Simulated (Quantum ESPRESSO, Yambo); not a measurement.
Related calculations, starting from P (puckered monolayer).

The cell holds 4 atoms: 4 P. Its edges and angles: a = 4.627 Å, b = 3.304 Å, c = 14.000 Å, α = 90.0°, β = 90.0°, γ = 90.0°. It derives from  ([{'formula': 'P', 'spacegroup': 64, 'source': 'prototype of the bulk crystal'}]). Vacuum lies along c.

```xyz
4
Lattice="4.6272 0.0000 0.0000 0.0000 3.3044 0.0000 0.0000 0.0000 14.0000" Properties=species:S:1:pos:R:3
P     0.4108    0.0000    8.0537
P     1.9028    1.6522    8.0537
P     2.7243    1.6522    5.9463
P     4.2164    0.0000    5.9463
```

The structure was relaxed with PBE. The runs that relaxed it are not among those shown.

G0W0 on PBE (6×8×1 mesh, Godby-Needs plasmon pole) with the screening cutoff raised and the other setting held. Program: Yambo 5.3.0.

```
                            run  1000 × cutoff^(−3/2) (eV^(−3/2))  G0W0 gap (eV)
67 bands, screening to 170.1 eV                            0.4508          1.992
67 bands, screening to 136.1 eV                            0.6298          1.990
67 bands, screening to 108.8 eV                            0.8812          1.983
   67 bands, screening to 34 eV                             5.044          1.781
```

Fit the values against 1000 × cutoff^(−3/2) by a straight line and predict the withheld run, 67 bands, screening to 54.4 eV (1000 × cutoff^(−3/2) = 2.492). How good is the prediction?

Least squares: the means are x = 1.751 and y = 1.937 eV; Σ(x − x̄)(y − ȳ) = -0.6844 and Σ(x − x̄)² = 14.55, so the slope is -0.04704.

G0W0: 2.019 −0.0470 x eV, with an r.m.s. residual of 0.004 eV. It predicts 1.902 eV; the run gave 1.882 eV, a miss of −0.020 eV, 9 % of the range of the series. The form holds roughly.

With all rows in place the slope between neighbours lies between -0.06266 and -0.00898, so the series is no line and its intercept is not to be trusted; the two rows nearest to it give 1.996 eV.

Bands and cutoff are coupled, so one setting never gives the basis limit.

Limits: not at the basis limit.

Measured cost of this study's runs, whether or not they are used above (PBE, P, 4 atoms, cutoff 36 Ry), on shared hosts:

| program | run | k-mesh | bands | hardware | wall time |
| --- | --- | --- | --- | --- | --- |
| Quantum ESPRESSO's pw.x | SCF | 8×10×1 | – | 8 MPI ranks of Arm Neoverse V2 | 6.7 s |
| Quantum ESPRESSO's pw.x | states at fixed density | 6×8×1 | 235 | 8 MPI ranks of Arm Neoverse V2 | 40 s |

Each time is that of one step. Some steps read the files of earlier runs, which need not all be listed here.

[Paths, hosts, dates, memory and timing lines, banners, echoed tables and standing remarks are left out of the program output.]

[Logs are printed without paths, hosts, clocks, repeated set-up lines and the standing remarks that a program may print on its own settings, such as how far it seeks lower states.]

[Runs of the session that timed out or met a known fault of the program may be left out.]

[Hosts, paths, dates, database ids (printed as entryN), source tags and the programs' standing remarks are cut or masked in the printed files.]

[This study's Quantum ESPRESSO runs used version 7.5.]
